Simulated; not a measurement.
# Y on Pd(111): change of the work function, part 2 of 2

How does one ordered layer of Y (fcc site) change the work function of Pd(111), and what dipole does each adsorbate carry?

Plane-wave DFT, PBE, built-in PAW (the session's first sound run).

So far, work function, upper face (eV): step 2 (the clean slab) 5.27; step 3 (the covered slab) 2.34; step 5 (the slab at 0.25 ML, atoms frozen) 2.34; step 6 (the substrate of the 0.25 ML cell alone) 5.28.

### 7. The adsorbate layer of the 0.25 ML cell alone

System of this step: Y/Pd(111), adsorbate layer alone, atoms held. The cell holds 1 atom: 1 Y. Its edges and angles: a = 5.501 Å, b = 5.501 Å, c = 27.911 Å, α = 90.0°, β = 90.0°, γ = 60.0°. Vacuum lies along c.

The third part; a free layer of atoms may carry a moment, so spin is on.

The input, input.yaml:

```yaml
crystal:
  lattice:
    - [5.5012907577, 0.0, 0.0]
    - [2.7506453788, 4.7642575498, 0.0]
    - [0.0, 0.0, 27.9114458121]
  atoms:
    - { symbol: "Y", position: [0.1666666667, 0.1666666667, 0.6399216202], spin: 1.0 }
magnetization:
  spin_polarized: true
kpoints:
  mp_grid: { grid: [6, 6, 1] }
hamiltonian:
  xc: pbe
scf:
  occupations: { method: fermi_dirac, width: 0.1 }
  convergence: { dr2_threshold: 1.0e-08 }
efield:
  axis: 3
  dipole_correction: true
  ramp_position: 0.97
  ramp_width: 0.06
output:
  write_potential: true
  write_density: true
  volumetric_format: npy
```

The run is started by

```console
> dft run input.yaml --threads 4 --pin off --max-ram 6144MiB --backend cpu --events-out ev --progress --plain --runs-dir out
```

It took 6.9 s on 4 threads of Arm Neoverse V2, shared host; peak memory 0.9 GiB; 25 s of CPU time.

Numbers from this step:

```
energy at zero smearing   : -3844.8827 eV
total moment              : 0.9934 μB
site moments              : 0.8939 μB
work function, upper face : 3.182 eV
dipole along the normal   : 9.03e-6 e·Å
```

Site moment by atom:

```
atom  site moment (μB)
  Y1             0.894
```

The free layer carries a moment of 1.0 μB a cell.

### 8. Density difference at 0.25 ML

This step: plane-wave DFT, PBE, built-in PAW; density difference on adsorption.

The densities of the parts are taken from that of the whole and averaged over planes; the first moment of what is left gives the step in the potential.

Numbers from this step:

```yaml
largest_charge_moved: 0.01222 e/Å²
potential_step_from_the_moved_charge: -2.924 eV
```

The electron density difference oscillates, so the rows of the table below give means over windows of 1 Å about each position, cut where the curve ends. Its maxima inside the range that stand out by 2 % of the span (Å: e/Å³): 10.9: 7.8e-4, 11.6: 6.5e-4, 13.2: 6.6e-4, 14.1: 0.00448, 15.8: 0.00802, 16.9: 0.0241, 18.3: 0.00197. Its minima: 9.9: -4.4e-4, 11.2: -0.00116, 12.6: -2.7e-4, 13.7: -2.1e-4, 15.4: -0.0102, 16.3: -0.00791, 17.9: -0.0116, 19.2: -0.00751.

Planar mean, whole system less its parts. The electron density difference by z; means over each step:

z (Å), electron density difference (e/Å³) and a bar from the least value:
```
        5     0.0000 ########
        6     0.0000 ########
        7     0.0000 ########
        8    -0.0001 ########
        9     0.0002 #########
       10    -0.0002 ########
       11     0.0000 ########
       12     0.0001 #########
       13     0.0001 #########
       14     0.0021 ###########
       15    -0.0065 
       16    -0.0007 #######
       17     0.0169 ##############################
       18    -0.0035 ####
       19    -0.0054 #
       20    -0.0028 #####
       21    -0.0002 ########
       22     0.0000 ########
       23     0.0000 ########
       24     0.0000 ########
       25     0.0000 ########
```

The electrons moved below z oscillates, so the rows of the table below give means over windows of 1 Å about each position, cut where the curve ends. Its maxima inside the range that stand out by 2 % of the span (Å: e/Å²): 14.4: 0.00224, 16.0: -0.00358, 17.6: 0.0122, 18.5: 0.00840. Its minima: 15.7: -0.00555, 16.4: -0.00548, 18.2: 0.00789.

Planar mean, whole system less its parts. Electrons moved below z against z; means over each step:

z (Å), electrons moved below z (e/Å²) and a bar from the least value:
```
        5     0.0000 ##########
        6     0.0000 ##########
        7     0.0000 ##########
        8    -0.0001 ##########
        9     0.0000 ##########
       10    -0.0001 ##########
       11     0.0000 ##########
       12     0.0000 ##########
       13     0.0000 ##########
       14     0.0011 ############
       15    -0.0007 #########
       16    -0.0048 
       17     0.0048 ####################
       18     0.0094 ##############################
       19     0.0058 ######################
       20     0.0009 ############
       21     0.0000 ##########
       22     0.0000 ##########
       23     0.0000 ##########
       24     0.0000 ##########
       25     0.0000 ##########
```

### 9. The same run with other settings: hamiltonian.hubbard

This step: plane-wave DFT, PBE, built-in PAW, but for the change named below.

System of this step: YPd16 (Y/Pd(111)). The cell holds 17 atoms: 16 Pd and 1 Y. Cell: a = 5.501 Å, b = 5.501 Å, c = 27.911 Å, α = 90.0°, β = 90.0°, γ = 60.0°. Vacuum lies along c.

A run with a changed input: it repeats the earlier run at 0.25 ML with hamiltonian.hubbard to sites: [species: Y, l: d, u_eff: 3.0], double_counting: amf; its output block differs too.

The input, input.yaml:

```yaml
crystal:
  lattice:
    - [5.5012907577, 0.0, 0.0]
    - [2.7506453788, 4.7642575497, 0.0]
    - [0.0, 0.0, 27.9114458121]
  atoms:
    - { symbol: Pd, position: [0.0, 0.0, 0.3224483626] }
    - { symbol: Pd, position: [0.1666666667, 0.1666666667, 0.4029132931] }
    - { symbol: Pd, position: [0.3333333333, 0.3333333333, 0.4851015181] }
    - { symbol: Pd, position: [0.0, 0.0, 0.5676388236] }
    - { symbol: Pd, position: [0.0, 0.5, 0.3224483626] }
    - { symbol: Pd, position: [0.1666666667, 0.6666666667, 0.4029132931] }
    - { symbol: Pd, position: [0.3333333333, 0.8333333333, 0.4851015181] }
    - { symbol: Pd, position: [0.0, 0.5, 0.5676388236] }
    - { symbol: Pd, position: [0.5, 0.0, 0.3224483626] }
    - { symbol: Pd, position: [0.6666666667, 0.1666666667, 0.4029132931] }
    - { symbol: Pd, position: [0.8333333333, 0.3333333333, 0.4851015181] }
    - { symbol: Pd, position: [0.5, 0.0, 0.5676388236] }
    - { symbol: Pd, position: [0.5, 0.5, 0.3224483626] }
    - { symbol: Pd, position: [0.6666666667, 0.6666666667, 0.4029132931] }
    - { symbol: Pd, position: [0.8333333333, 0.8333333333, 0.4851015181] }
    - { symbol: Pd, position: [0.5, 0.5, 0.5676388236] }
    - { symbol: "Y", position: [0.1666666667, 0.1666666667, 0.6775516374] }
kpoints:
  mp_grid: { grid: [6, 6, 1] }
hamiltonian:
  xc: pbe
  hubbard: { sites: [{ species: "Y", l: d, u_eff: 3.0 }], double_counting: amf }
scf:
  occupations: { method: fermi_dirac, width: 0.1 }
  convergence: { dr2_threshold: 1.0e-08 }
efield:
  axis: 3
  dipole_correction: true
  ramp_position: 0.97
  ramp_width: 0.06
relax:
  f_tol: 0.02
  max_steps: 60
  constraints: [{ sites: [0, 1, 4, 5, 8, 9, 12, 13] }]
output:
  bader: true
  dos: { projected: true, e_range: [-8, 4] }
  write_potential: true
  write_density: true
  volumetric_format: npy
```

Wall time 4.1 min (4 threads); peak memory 3.2 GiB.

The steps of the relaxation:

```
step  energy less that of the first step (eV)  largest force component (eV/Å)
   1                                   0.0000                          2.7974
   2                                  -0.7217                          3.1065
   3                                  -1.4651                          3.1128
   4                                  -2.1035                          2.5674
   5                                  -2.5309                          1.2024
   6                                  -2.6692                          0.8158
   7                                  -2.7260                          0.1581
   8                                  -2.7273                          0.0118
```

Forces are held to the 6 operations that the run works with; a distortion that breaks them can't arise in this run.

The atoms that moved most (Å):

```
atom      dx      dy      dz  length
 Y17   0.000   0.000  -1.047   1.047
Pd16   0.000   0.000   0.317   0.317
 Pd4  -0.031  -0.018   0.027   0.045
Pd12   0.031  -0.018   0.027   0.045
 Pd8   0.000   0.036   0.027   0.045
Pd11  -0.011   0.007   0.035   0.037
 Pd3   0.011   0.007   0.035   0.037
 Pd7   0.000  -0.013   0.035   0.037
```

The relaxed structure:

```xyz
17
Lattice="5.5013 0.0000 0.0000 2.7506 4.7643 0.0000 0.0000 0.0000 27.9114" Properties=species:S:1:pos:R:3
Pd    0.0000    0.0000    9.0000
Pd    1.3753    0.7940   11.2459
Pd    2.7621    1.5947   13.5747
Pd   -0.0309   -0.0178   15.8706
Pd    1.3753    2.3821    9.0000
Pd    2.7506    3.1762   11.2459
Pd    4.1260    3.9570   13.5747
Pd    1.3753    2.4178   15.8706
Pd    2.7506    0.0000    9.0000
Pd    4.1260    0.7940   11.2459
Pd    5.4899    1.5947   13.5747
Pd    2.7815   -0.0178   15.8706
Pd    4.1260    2.3821    9.0000
Pd    5.5013    3.1762   11.2459
Pd    6.8766    3.9702   13.5083
Pd    4.1260    2.3821   16.1603
Y     1.3753    0.7940   17.8648
```

This step gave:

```yaml
energy_at_zero_smearing: -115411.8385 eV
work_function_upper_face: 2.354 eV
work_function_lower_face: 5.228 eV
dipole_along_the_normal: 0.4163 e·Å
step_between_the_vacuum_levels: -2.874 eV
```

The density of states has structure finer than the step of the table below, so its rows give means over 0.25 eV, whole bins alone (the curve runs from -8 to 1.98 eV). Peaks (eV: height): -3.310: 51.1, -2.620: 64.4, -2.320: 59.1, -2.200: 62.8, -1.680: 47.7, -1.020: 49.4, -0.240: 63.9.

The density of states by energy, zero at the Fermi level; means over each step:

```
energy (eV)  density of states (states/eV a cell)
      -6.75                                     0
      -6.50                                 0.521
      -6.25                                 0.956
      -6.00                                  1.07
      -5.75                                  1.19
      -5.50                                  2.29
      -5.25                                  3.34
      -5.00                                  6.97
      -4.75                                  19.7
      -4.50                                  30.1
      -4.25                                  37.0
      -4.00                                  29.2
      -3.75                                  28.7
      -3.50                                  21.9
      -3.25                                  27.6
      -3.00                                  31.3
      -2.75                                  38.8
      -2.50                                  37.8
      -2.25                                  45.9
      -2.00                                  31.4
      -1.75                                  30.7
      -1.50                                  31.0
      -1.25                                  33.0
      -1.00                                  39.9
      -0.75                                  31.4
      -0.50                                  29.6
      -0.25                                  41.9
       0.00                                  28.3
       0.25                                  9.60
       0.50                                  5.05
       0.75                                  7.30
       1.00                                  9.18
       1.25                                  7.71
       1.50                                  8.18
       1.75                                  8.47
```

Projected DOS per atom over height of the atomic layer and energy from the Fermi level. Layers: Pd4 Pd4 Pd4 Pd4 Y from below.

Ten even steps from '_' (0.00 states/eV) to '@' (4.36 states/eV), each cell a mean:
```
________@@
________++
________--
________..
++++==::..
======--..
++--====..
==--====..
++----==..
**++++++..
==++==++::
::--====..
------==__
--++====__
..====::..
__________
__________
__________
__________
__________
__________
__________
```
Columns: height of the atomic layer (Å) from 9 to 17.9 (not evenly spaced); rows upwards: energy from the Fermi level (eV) from -7.96 to 1.95.

```
                      quantity  this run  earlier run  difference
work function, upper face (eV)     2.354        2.341       0.012
work function, lower face (eV)     5.228        5.228     -2.0e-5
 dipole along the normal (e·Å)    0.4163       0.4181     -0.0018
```

What moves beyond 0.01 in its unit (for the dipole 0.5 % and 5e-5 e·Å): work function, upper face (+0.0125 eV).

### 10. Varying the input: efield.amplitude = -0.3

This step: plane-wave DFT, PBE, built-in PAW.

System of this step: Pd(111). The cell holds 4 atoms: 4 Pd. Its edges and angles: a = 2.751 Å, b = 2.751 Å, c = 24.738 Å, α = 90.0°, β = 90.0°, γ = 60.0°. Vacuum lies along c.

Another changed input: it repeats the earlier run at 0 ML with efield.amplitude to -0.3.

The input, input.yaml:

```yaml
crystal:
  lattice:
    - [2.7506453788, 0.0, 0.0]
    - [1.3753226894, 2.3821287749, 0.0]
    - [0.0, 0.0, 24.7376776414]
  atoms:
    - { symbol: Pd, position: [0.0, 0.0, 0.3638174986] }
    - { symbol: Pd, position: [0.3333333333, 0.3333333333, 0.4546058329] }
    - { symbol: Pd, position: [0.6666666667, 0.6666666667, 0.5453941671] }
    - { symbol: Pd, position: [0.0, 0.0, 0.6361825014] }
kpoints:
  mp_grid: { grid: [12, 12, 1] }
hamiltonian:
  xc: pbe
scf:
  occupations: { method: fermi_dirac, width: 0.1 }
  convergence: { dr2_threshold: 1.0e-08 }
efield:
  axis: 3
  dipole_correction: true
  ramp_position: 0.97
  ramp_width: 0.06
  amplitude: -0.3
relax:
  f_tol: 0.02
  max_steps: 60
  constraints: [{ sites: [0, 1] }]
output:
  write_potential: true
  write_density: true
  volumetric_format: npy
```

It took 9.6 s on 4 threads; peak memory 0.46 GiB; 37 s of CPU time.

Step by step:

```
step  energy less that of the first step (eV)  largest force component (eV/Å)
   1                                   0.0000                          0.3215
   2                                  -0.0132                          0.1199
   3                                  -0.0153                          0.0102
```

Forces are held to the 6 operations that the run works with; a distortion that breaks them can't arise in this run.

The atoms that moved most (Å):

```
atom     dx     dy     dz  length
 Pd4  0.000  0.000  0.107   0.107
 Pd3  0.000  0.000  0.048   0.048
```

Final coordinates:

```xyz
4
Lattice="2.7506 0.0000 0.0000 1.3753 2.3821 0.0000 0.0000 0.0000 24.7377" Properties=species:S:1:pos:R:3
Pd    0.0000    0.0000    9.0000
Pd    1.3753    0.7940   11.2459
Pd    2.7506    1.5881   13.5402
Pd    0.0000    0.0000   15.8450
```

This step gave:

| Item | Value |
| --- | --- |
| energy at zero smearing | -27890.3158 eV |
| dipole along the normal | -0.1087 e·Å |

```
                     quantity  this run  earlier run  difference
dipole along the normal (e·Å)   -0.1087     -7.03e-4       -0.11
```

The applied field differs between the two, so the dipoles differ in any case.

### 11. What came out

```json
{"work function of the clean face": "5.27 eV", "work function at 0.25 ML": "2.34 eV", "dipole per adsorbate at 0.25 ML, positive end outwards": "2.02 D", "step of the potential from the moved charge at 0.25 ML, upper less lower side, atoms held": "-2.92 eV"}
```

What this shows: Y lowers the work function of Pd(111) at the lowest coverage, by 2.93 eV: the adsorbate layer has its positive end outwards. One coverage alone was completed, so no trend follows. The slab has 4 layers, at the tabulated experimental lattice constant, one starting site was run, and quantum-size effects of a slab this thin can reach one or two tenths of an eV. The main runs have no spin polarisation; a magnetic state could lie lower and would change these results.

[Logs are printed without paths, hosts, clocks, repeated set-up lines and the standing remarks that a program may print on its own settings, such as how far it seeks lower states.]

[Hosts, paths, dates, database ids (printed as entryN), source tags and the programs' standing remarks are cut or masked in the printed files.]

[Maps of the electrostatic potential energy from the program leave out the sawtooth potential of an applied field or a dipole correction, so their vacuum need not be flat; planar profiles and work functions include it.]

[The density of states shown here was stored with 400 of the rows of the run's finer table, so its peaks can read low, often by over a quarter, or be missed, and its means over a window can be off by a tenth or more.]
